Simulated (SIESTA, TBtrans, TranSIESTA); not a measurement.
## Green-function transport: two Al(111) faces with their outer planes 2.6 Å apart, first of a series

Aim: the trend of the conductance over a series that starts from two Al(111) faces with their outer planes 2.6 Å apart. The current runs along the third cell vector; the first and last atoms are layers of the leads.

Method: PBE, numerical atomic orbitals (DZP), PseudoDojo norm-conserving files converted to PSML; Green functions with half-infinite leads, in the first sound run; inputs show where later runs differ, in SIESTA 5.4.2, TranSIESTA 5.4.2 and TBtrans 5.4.2.

This is a report of a sequence of runs, with most program output left out.

## (1) The structure

The cell holds 12 atoms: 12 Al. Cell: a = 2.857 Å, b = 2.857 Å, c = 28.257 Å, α = 90.0°, β = 90.0°, γ = 60.0°. Regions: left electrode layer, 3 atoms (3 Al); scattering region, 6 atoms (6 Al); right electrode layer, 3 atoms (3 Al). The structure's axis is c.

Coordinates:

```xyz
12
Lattice="2.8567 0.0000 0.0000 1.4284 2.4740 0.0000 0.0000 0.0000 28.2574" Properties=species:S:1:pos:R:3 pbc="T T T"
Al    0.0000    0.0000    1.1662
Al    1.4284    0.8247    3.4987
Al    2.8567    1.6493    5.8312
Al    0.0000    0.0000    8.1637
Al    1.4284    0.8247   10.4962
Al    2.8567    1.6493   12.8287
Al    0.0000    0.0000   15.4287
Al    1.4284    0.8247   17.7612
Al    2.8567    1.6493   20.0937
Al    0.0000    0.0000   22.4262
Al    1.4284    0.8247   24.7587
Al    2.8567    1.6493   27.0912
```

## (2) Bulk run of the lead

First the electrode alone: a periodic run of one principal layer, saved for the self-energies. Its Fermi level is the reference for all that follows.

ELEC.fdf reads:

```
SystemLabel ELEC
NumberOfAtoms 3
NumberOfSpecies 1
%block ChemicalSpeciesLabel
  1 13 Al
%endblock ChemicalSpeciesLabel
LatticeConstant 1.0 Ang
%block LatticeVectors
  2.856711 0.000000 0.000000
  1.428356 2.473985 0.000000
  0.000000 0.000000 6.997485
%endblock LatticeVectors
AtomicCoordinatesFormat Ang
%block AtomicCoordinatesAndAtomicSpecies
  0.000000 0.000000 1.166248 1
  1.428356 0.824662 3.498743 1
  2.856711 1.649323 5.831238 1
%endblock AtomicCoordinatesAndAtomicSpecies
XC.Functional GGA
XC.Authors PBE
PAO.BasisSize DZP
PAO.EnergyShift 0.01 Ry
PAO.SplitNorm 0.15
Mesh.Cutoff 250 Ry
ElectronicTemperature 300 K
Spin non-polarized
MaxSCFIterations 200
SCF.MustConverge true
SCF.DM.Tolerance 0.0001
SCF.H.Tolerance 0.001 eV
SCF.Mixer.Method Pulay
SCF.Mixer.Weight 0.05
SCF.Mixer.History 10
WriteMullikenPop 1
%block kgrid.MonkhorstPack
  10 0 0 0.0
  0 10 0 0.0
  0 0 14 0.0
%endblock kgrid.MonkhorstPack
Diag.ParallelOverK true
TS.HS.Save true
TS.DE.Save true
```

The run is started by

```
> OMP_NUM_THREADS=1 mpirun -n 4 siesta ELEC.fdf > s0.lead.out
```

Wall time 8.1 s (4 MPI ranks of Arm Neoverse V2, shared host); peak memory 0.68 GiB.

This step gave:

* free energy: -188.9256 eV
* Fermi energy: -4.557 eV
* orbitals: 39
* largest coupling past the next principal layer: 1.08e-7 eV

SIESTA lists orbital radii in bohr. The longest on the lead's atoms, 7.97 bohr, is 4.22 Å, so two such orbitals overlap up to 8.43 Å; the nearest atoms of layers two apart are 9.47 Å apart. The projectors of the pseudopotentials let the Hamiltonian reach a little farther than the overlap.

A principal layer may touch only the next one. The stored Hamiltonian's elements past the next layer are 1.1e-7 eV at most, small enough to leave out.

## (3) The junction at zero bias, case gap 2.6 Å

This step: PBE, numerical atomic orbitals (DZP), PseudoDojo norm-conserving files converted to PSML; open system by non-equilibrium Green functions (TranSIESTA 5.4.2).

Now the junction itself. A periodic cycle gives a start, then the density is found from Green functions with open boundaries, summed on a complex contour that starts below the deepest valence shell.

DEV.fdf reads:

```
SystemLabel DEV
NumberOfAtoms 12
NumberOfSpecies 1
%block ChemicalSpeciesLabel
  1 13 Al
%endblock ChemicalSpeciesLabel
LatticeConstant 1.0 Ang
%block LatticeVectors
  2.856711 0.000000 0.000000
  1.428356 2.473985 0.000000
  0.000000 0.000000 28.257446
%endblock LatticeVectors
AtomicCoordinatesFormat Ang
%block AtomicCoordinatesAndAtomicSpecies
  0.000000 0.000000 1.166248 1
  1.428356 0.824662 3.498743 1
  2.856711 1.649323 5.831238 1
  0.000000 0.000000 8.163733 1
  1.428356 0.824662 10.496228 1
  2.856711 1.649323 12.828723 1
  0.000000 0.000000 15.428723 1
  1.428356 0.824662 17.761218 1
  2.856711 1.649323 20.093713 1
  0.000000 0.000000 22.426208 1
  1.428356 0.824662 24.758703 1
  2.856711 1.649323 27.091198 1
%endblock AtomicCoordinatesAndAtomicSpecies
XC.Functional GGA
XC.Authors PBE
PAO.BasisSize DZP
PAO.EnergyShift 0.01 Ry
PAO.SplitNorm 0.15
Mesh.Cutoff 250 Ry
ElectronicTemperature 300 K
Spin non-polarized
MaxSCFIterations 200
SCF.MustConverge true
SCF.DM.Tolerance 0.002
SCF.H.Tolerance 0.03 eV
TS.SCF.DM.Tolerance 0.0001
TS.SCF.H.Tolerance 2.205e-04 Ry
SCF.Mixer.Method Pulay
SCF.Mixer.Weight 0.05
SCF.Mixer.History 10
WriteMullikenPop 1
%block kgrid.MonkhorstPack
  10 0 0 0.0
  0 10 0 0.0
  0 0 2 0.0
%endblock kgrid.MonkhorstPack
%block TS.Elecs
  Left
  Right
%endblock TS.Elecs
%block TS.Elec.Left
  HS ELEC.TSHS
  DM-init bulk
  chemical-potential Left
  semi-inf-direction -A3
  electrode-position 1
  bulk true
  Eta 0.0001 eV
  Out-of-core true
  tbt.Out-of-core false
%endblock TS.Elec.Left
%block TS.Elec.Right
  HS ELEC.TSHS
  DM-init bulk
  chemical-potential Right
  semi-inf-direction +A3
  electrode-position end -1
  bulk true
  Eta 0.0001 eV
  Out-of-core true
  tbt.Out-of-core false
%endblock TS.Elec.Right
%block TS.ChemPots
  Left
  Right
%endblock TS.ChemPots
%block TS.ChemPot.Left
  mu V/2
  contour.eq
    begin
      C-Left
      T-Left
    end
%endblock TS.ChemPot.Left
%block TS.Contour.C-Left
  part circle
  from -30.0 eV + V/2 to -10 kT + V/2
  points 25
  method g-legendre
%endblock TS.Contour.C-Left
%block TS.Contour.T-Left
  part tail
  from prev to inf
  points 10
  method g-fermi
%endblock TS.Contour.T-Left
%block TS.ChemPot.Right
  mu -V/2
  contour.eq
    begin
      C-Right
      T-Right
    end
%endblock TS.ChemPot.Right
%block TS.Contour.C-Right
  part circle
  from -30.0 eV - V/2 to -10 kT - V/2
  points 25
  method g-legendre
%endblock TS.Contour.C-Right
%block TS.Contour.T-Right
  part tail
  from prev to inf
  points 10
  method g-fermi
%endblock TS.Contour.T-Right
TS.Elecs.Neglect.Principal true
TS.Contours.Eq.Pole 2.5 eV
%block TS.Contours.nEq
  neq
%endblock TS.Contours.nEq
%block TS.Contour.nEq.neq
  part line
  from -|V|/2 - 5 kT to |V|/2 + 5 kT
  delta 0.02 eV
  method mid-rule
%endblock TS.Contour.nEq.neq
Diag.ParallelOverK true
SaveElectrostaticPotential true
DM.UseSaveDM true
SolutionMethod transiesta
TS.Voltage 0 eV
TS.SCF.dQ.Converge false
TS.Contours.nEq.Eta 0.005 eV
```

The run is started by

```
> OMP_NUM_THREADS=1 mpirun -n 4 siesta DEV.fdf > s0.scf0.out
```

Wall time 1.8 min (4 MPI ranks); peak memory 0.96 GiB.

Numbers from this step:

| Item | Value |
| --- | --- |
| orbitals | 156 |
| excess charge of the open region | 6.99e-4 e |

The open region is not held to a fixed charge; it ends 7.0e-4 electron over neutrality, which is small.

## (4) T(E) at 0 V, case gap 2.6 Å

This step: PBE, numerical atomic orbitals (DZP), PseudoDojo norm-conserving files converted to PSML; open system by non-equilibrium Green functions (TBtrans 5.4.2).

T(E) comes from the Green function of the saved Hamiltonian with both leads attached, energy by energy.

TBT.fdf reads:

```
TS.Voltage 0 eV
%block TBT.k
  18 0 0 0.0
  0 18 0 0.0
  0 0 1 0.0
%endblock TBT.k
%block TBT.Contour.line
  from -1.02 eV to 1.02 eV
  delta 0.04 eV
  method mid-rule
%endblock TBT.Contour.line
TBT.T.Bulk true
TBT.DOS.Gf true
TBT.T.Eig 0
TBT.Elecs.Eta 0.0001 eV
%include DEV.fdf
```

The run is started by

```
> OMP_NUM_THREADS=1 mpirun -n 4 tbtrans TBT.fdf > s0.tbt0.out
```

Run time: 23 s. Hardware: 4 MPI ranks; peak memory 0.2 GiB.

This step gave:

```
transmission at the Fermi level : 1.234
open channels of the lead       : 1.299
conductance                     : 1.251 G₀
conductance per area            : 1.37e15 S/m²
```

One spin. Table of transmission by energy, zero at the Fermi level:

```csv
energy (eV),transmission
-1.000,1.18
-0.920,1.16
-0.800,1.19
-0.720,1.21
-0.680,1.22
-0.600,1.18
-0.520,1.18
-0.440,1.17
-0.320,1.19
-0.240,1.18
-0.160,1.21
-0.040,1.28
0.000,1.23
0.040,1.23
0.160,1.30
0.240,1.33
0.320,1.35
0.440,1.39
0.520,1.40
0.600,1.42
0.640,1.42
0.720,1.37
0.800,1.42
0.920,1.47
1.000,1.44
```

At the mean Fermi level; k in fractions of b1, b2. Transmission by k, the first 40 of 164 rows:

```csv
k1,k2,weight,t
-0.4444,9.53e-19,0.006173,0.9467
-0.3889,2.51e-17,0.006173,1.852
-0.3333,1.99e-17,0.006173,0.9981
-0.2778,8.68e-18,0.006173,0.9891
-0.2222,4.76e-19,0.006173,0.988
-0.1667,9.94e-18,0.006173,0.9886
-0.1111,2.38e-19,0.006173,0.9892
-0.05556,1.19e-19,0.006173,0.9894
0,0,0.003086,0.9894
0.5,-6.18e-18,0.003086,1.936
-0.4444,0.05556,0.006173,1.935
-0.3889,0.05556,0.006173,1.843
-0.3333,0.05556,0.006173,1.762
-0.2778,0.05556,0.006173,0.9994
-0.2222,0.05556,0.006173,0.9879
-0.1667,0.05556,0.006173,0.9883
-0.1111,0.05556,0.006173,0.9889
-0.05556,0.05556,0.006173,0.9893
0,0.05556,0.006173,0.9894
0.05556,0.05556,0.006173,0.9894
0.1111,0.05556,0.006173,0.9893
0.1667,0.05556,0.006173,0.9889
0.2222,0.05556,0.006173,0.9883
0.2778,0.05556,0.006173,0.9879
0.3333,0.05556,0.006173,0.9992
0.3889,0.05556,0.006173,1.762
0.4444,0.05556,0.006173,1.843
0.5,0.05556,0.006173,1.935
-0.4444,0.1111,0.006173,1.931
-0.3889,0.1111,0.006173,0.9428
-0.3333,0.1111,0.006173,1.831
-0.2778,0.1111,0.006173,0.9965
-0.2222,0.1111,0.006173,0.988
-0.1667,0.1111,0.006173,0.9877
-0.1111,0.1111,0.006173,0.9884
-0.05556,0.1111,0.006173,0.9889
0,0.1111,0.006173,0.9892
0.05556,0.1111,0.006173,0.9893
0.1111,0.1111,0.006173,0.9892
0.1667,0.1111,0.006173,0.9889
```

Mulliken DOS an atom, one spin over height of the atomic layer and energy from the Fermi level.

Values in states/eV, 22 rows by 6 columns, each cell a mean:
```
0.242 0.245 0.226 0.226 0.245 0.242
0.234 0.231 0.213 0.213 0.231 0.234
0.184 0.191 0.191 0.191 0.191 0.184
0.174 0.184 0.187 0.187 0.184 0.174
0.177 0.188 0.194 0.194 0.188 0.177
0.199 0.214 0.230 0.230 0.214 0.199
0.182 0.200 0.210 0.210 0.200 0.182
0.176 0.195 0.202 0.202 0.195 0.176
0.178 0.194 0.207 0.207 0.194 0.178
0.182 0.202 0.220 0.220 0.202 0.182
0.180 0.204 0.226 0.226 0.204 0.180
0.183 0.215 0.214 0.214 0.215 0.183
0.185 0.215 0.215 0.215 0.215 0.185
0.167 0.205 0.206 0.206 0.205 0.167
0.191 0.226 0.208 0.208 0.226 0.191
0.196 0.203 0.174 0.174 0.203 0.196
0.171 0.194 0.191 0.191 0.194 0.171
0.167 0.185 0.182 0.182 0.185 0.167
0.184 0.198 0.196 0.196 0.198 0.184
0.160 0.177 0.186 0.186 0.177 0.160
0.143 0.162 0.176 0.176 0.162 0.143
0.156 0.179 0.210 0.210 0.179 0.156
```
Columns: height of the atomic layer (Å) from 8.16 to 20.1 (not evenly spaced); rows upwards: energy from the Fermi level (eV) from -1 to 1.

One spin. Open channels of the lead against energy, zero at the Fermi level:

```
energy (eV)  open channels of the lead
     -1.000                       1.24
     -0.960                       1.21
     -0.880                       1.21
     -0.840                       1.24
     -0.800                       1.24
     -0.720                       1.28
     -0.680                       1.28
     -0.640                       1.24
     -0.560                       1.24
     -0.520                       1.24
     -0.440                       1.28
     -0.400                       1.28
     -0.360                       1.24
     -0.280                       1.32
     -0.240                       1.28
     -0.200                       1.26
     -0.120                       1.37
     -0.080                       1.37
     -0.040                       1.37
      0.000                       1.30
      0.040                       1.30
      0.080                       1.37
      0.120                       1.37
      0.200                       1.43
      0.240                       1.43
      0.280                       1.43
      0.360                       1.45
      0.400                       1.45
      0.440                       1.48
      0.520                       1.48
      0.560                       1.48
      0.640                       1.48
      0.680                       1.48
      0.720                       1.45
      0.800                       1.48
      0.840                       1.52
      0.880                       1.60
      0.960                       1.54
      1.000                       1.54
```

One spin; device region. The density of states, device by energy, zero at the Fermi level; read off at these points:

energy (eV), density of states, device (states/eV) and a bar from the least value:
```
   -1.000       1.00 ##
   -0.920       0.97 
   -0.800       1.00 ##
   -0.720       1.16 ############
   -0.600       1.06 ######
   -0.520       1.21 ##############
   -0.440       1.13 ##########
   -0.320       1.26 #################
   -0.280       1.32 #####################
   -0.240       1.15 ###########
   -0.160       1.17 ############
   -0.120       1.31 ####################
   -0.040       1.25 #################
    0.000       1.10 ########
    0.040       1.10 ########
    0.080       1.44 ############################
    0.160       1.21 ###############
    0.240       1.15 ###########
    0.320       1.12 #########
    0.440       1.18 #############
    0.480       1.33 ######################
    0.520       1.30 ####################
    0.600       1.11 #########
    0.720       1.08 #######
    0.800       1.12 #########
    0.920       1.43 ############################
    0.960       1.47 ##############################
    1.000       1.39 #########################
```

The conductance is 1.25 G0. By hand: With G0 = 2e²/h = 77.48 µS, G = 1.25 × 77.48 µS = 96.9 µS, a resistance of 10.3 kΩ a cell. Per area that is a resistance of 7.3e-4 Ω µm², or 0.0433 fΩ m² once the contact resistance of the lead's 1.330 channels (thermal mean) is taken off.

## (5) The junction at zero bias, case gap 3.1 Å

This step: PBE, numerical atomic orbitals (DZP), PseudoDojo norm-conserving files converted to PSML; open system by non-equilibrium Green functions (TranSIESTA 5.4.2).

Changed here: gap 3.1 Å.

Edit DEV.fdf of step 3 so:

```diff
@@ -10,3 +10,3 @@
   1.428356 2.473985 0.000000
-  0.000000 0.000000 28.257446
+  0.000000 0.000000 28.757446
 %endblock LatticeVectors
@@ -20,8 +20,8 @@
   2.856711 1.649323 12.828723 1
-  0.000000 0.000000 15.428723 1
-  1.428356 0.824662 17.761218 1
-  2.856711 1.649323 20.093713 1
-  0.000000 0.000000 22.426208 1
-  1.428356 0.824662 24.758703 1
-  2.856711 1.649323 27.091198 1
+  0.000000 0.000000 15.928723 1
+  1.428356 0.824662 18.261218 1
+  2.856711 1.649323 20.593713 1
+  0.000000 0.000000 22.926208 1
+  1.428356 0.824662 25.258703 1
+  2.856711 1.649323 27.591198 1
 %endblock AtomicCoordinatesAndAtomicSpecies
```

The run is started by

```
> OMP_NUM_THREADS=1 mpirun -n 4 siesta DEV.fdf > s1.scf0.out
```

The job ended after 99 s (4 MPI ranks; peak memory 0.95 GiB).

The open region is not held to a fixed charge; it ends 0.0016 electron over neutrality, which is small.

## (6) T(E) at 0 V, case gap 3.1 Å

This step: PBE, numerical atomic orbitals (DZP), PseudoDojo norm-conserving files converted to PSML; open system by non-equilibrium Green functions (TBtrans 5.4.2).

TBT.fdf is that of step 4.

The run is started by

```
> OMP_NUM_THREADS=1 mpirun -n 4 tbtrans TBT.fdf > s1.tbt0.out
```

It took 23 s on 4 MPI ranks; peak memory 0.2 GiB.

One spin. Transmission against energy, zero at the Fermi level:

```csv
energy (eV),transmission
-1.000,0.873
-0.960,0.877
-0.880,0.899
-0.840,0.907
-0.800,0.914
-0.720,0.904
-0.680,0.899
-0.640,0.880
-0.560,0.884
-0.520,0.882
-0.440,0.886
-0.400,0.894
-0.360,0.863
-0.280,0.845
-0.240,0.841
-0.200,0.845
-0.120,0.881
-0.080,0.895
-0.040,0.902
0.000,0.885
0.040,0.894
0.080,0.900
0.120,0.922
0.200,0.940
0.240,0.948
0.280,0.953
0.360,0.966
0.400,0.952
0.440,0.974
0.520,0.990
0.560,1.00
0.640,1.02
0.680,1.03
0.720,1.02
0.800,1.06
0.840,1.07
0.880,1.09
0.920,1.09
0.960,1.09
1.000,1.09
```

The conductance is 0.893 G0, 29 % under that of the case gap 2.6 Å. Per area that is a resistance of 0.00102 Ω µm², or 0.335 fΩ m² once the contact resistance of the lead's 1.330 channels (thermal mean) is taken off.

## (7) The junction at zero bias, case gap 3.6 Å

This step: PBE, numerical atomic orbitals (DZP), PseudoDojo norm-conserving files converted to PSML; open system by non-equilibrium Green functions (TranSIESTA 5.4.2).

Changed here: gap 3.6 Å.

Edit DEV.fdf of step 5 so:

```diff
@@ -10,3 +10,3 @@
   1.428356 2.473985 0.000000
-  0.000000 0.000000 28.757446
+  0.000000 0.000000 29.257446
 %endblock LatticeVectors
@@ -20,8 +20,8 @@
   2.856711 1.649323 12.828723 1
-  0.000000 0.000000 15.928723 1
-  1.428356 0.824662 18.261218 1
-  2.856711 1.649323 20.593713 1
-  0.000000 0.000000 22.926208 1
-  1.428356 0.824662 25.258703 1
-  2.856711 1.649323 27.591198 1
+  0.000000 0.000000 16.428723 1
+  1.428356 0.824662 18.761218 1
+  2.856711 1.649323 21.093713 1
+  0.000000 0.000000 23.426208 1
+  1.428356 0.824662 25.758703 1
+  2.856711 1.649323 28.091198 1
 %endblock AtomicCoordinatesAndAtomicSpecies
```

The run is started by

```
> OMP_NUM_THREADS=1 mpirun -n 4 siesta DEV.fdf > s2.scf0.out
```

The job ended after 75 s (4 MPI ranks; peak memory 0.94 GiB).

The open region is not held to a fixed charge; it ends 4.6e-4 electron under neutrality, which is small.

## (8) Transmission at zero bias, case gap 3.6 Å

This step: PBE, numerical atomic orbitals (DZP), PseudoDojo norm-conserving files converted to PSML; open system by non-equilibrium Green functions (TBtrans 5.4.2).

TBT.fdf is that of step 6.

The run is started by

```
> OMP_NUM_THREADS=1 mpirun -n 4 tbtrans TBT.fdf > s2.tbt0.out
```

The job ended after 22 s (4 MPI ranks; peak memory 0.2 GiB).

One spin. Transmission against energy, zero at the Fermi level:

energy (eV), transmission and a bar from the least value:
```
   -1.000      0.509 
   -0.920      0.519 ##
   -0.800      0.538 ####
   -0.720      0.546 ######
   -0.600      0.562 ########
   -0.520      0.571 #########
   -0.440      0.556 #######
   -0.320      0.514 #
   -0.240      0.514 #
   -0.160      0.524 ##
   -0.040      0.548 ######
    0.000      0.548 ######
    0.040      0.559 #######
    0.160      0.563 ########
    0.240      0.582 ###########
    0.320      0.596 #############
    0.440      0.617 ################
    0.520      0.625 #################
    0.600      0.632 ##################
    0.720      0.627 ##################
    0.800      0.665 #######################
    0.920      0.688 ###########################
    1.000      0.709 ##############################
```

The conductance is 0.550 G0, 0.44 times that of the case gap 2.6 Å. Per area that is a resistance of 0.00166 Ω µm², or 0.973 fΩ m² once the contact resistance of the lead's 1.330 channels (thermal mean) is taken off.

## (9) Self-consistent junction, 0 V, case gap 4.1 Å

This step: PBE, numerical atomic orbitals (DZP), PseudoDojo norm-conserving files converted to PSML; open system by non-equilibrium Green functions (TranSIESTA 5.4.2).

Changed here: gap 4.1 Å.

Edit DEV.fdf of step 7 so:

```diff
@@ -10,3 +10,3 @@
   1.428356 2.473985 0.000000
-  0.000000 0.000000 29.257446
+  0.000000 0.000000 29.757446
 %endblock LatticeVectors
@@ -20,8 +20,8 @@
   2.856711 1.649323 12.828723 1
-  0.000000 0.000000 16.428723 1
-  1.428356 0.824662 18.761218 1
-  2.856711 1.649323 21.093713 1
-  0.000000 0.000000 23.426208 1
-  1.428356 0.824662 25.758703 1
-  2.856711 1.649323 28.091198 1
+  0.000000 0.000000 16.928723 1
+  1.428356 0.824662 19.261218 1
+  2.856711 1.649323 21.593713 1
+  0.000000 0.000000 23.926208 1
+  1.428356 0.824662 26.258703 1
+  2.856711 1.649323 28.591198 1
 %endblock AtomicCoordinatesAndAtomicSpecies
```

The run is started by

```
> OMP_NUM_THREADS=1 mpirun -n 4 siesta DEV.fdf > s3.scf0.out
```

It took 76 s on 4 MPI ranks; peak memory 0.93 GiB.

The open region is not held to a fixed charge; it ends 9.4e-5 electron under neutrality, which is small.

## (10) Transmission at zero bias, case gap 4.1 Å

This step: PBE, numerical atomic orbitals (DZP), PseudoDojo norm-conserving files converted to PSML; open system by non-equilibrium Green functions (TBtrans 5.4.2).

TBT.fdf is that of step 8.

The run is started by

```
> OMP_NUM_THREADS=1 mpirun -n 4 tbtrans TBT.fdf > s3.tbt0.out
```

Run time: 22 s. Hardware: 4 MPI ranks; peak memory 0.2 GiB.

One spin. The transmission by energy, zero at the Fermi level:

```
energy (eV)  transmission
     -1.000         0.234
     -0.920         0.258
     -0.800         0.263
     -0.720         0.300
     -0.600         0.286
     -0.520         0.327
     -0.440         0.271
     -0.320         0.265
     -0.240         0.267
     -0.160         0.275
     -0.040         0.325
      0.000         0.291
      0.040         0.293
      0.160         0.307
      0.240         0.320
      0.320         0.333
      0.440         0.354
      0.520         0.366
      0.600         0.373
      0.720         0.368
      0.800         0.376
      0.880         0.395
      0.920         0.386
      1.000         0.391
```

The conductance is 0.299 G0, 0.24 times that of the case gap 2.6 Å. Per area that is a resistance of 0.00305 Ω µm², or 2.36 fΩ m² once the contact resistance of the lead's 1.330 channels (thermal mean) is taken off.

(Continued in part 2 of 2.)

[Logs are printed without paths, hosts, clocks, repeated set-up lines and the standing remarks that a program may print on its own settings, such as how far it seeks lower states.]

[Hosts, paths, dates, database ids (printed as entryN), source tags and the programs' standing remarks are cut or masked in the printed files.]
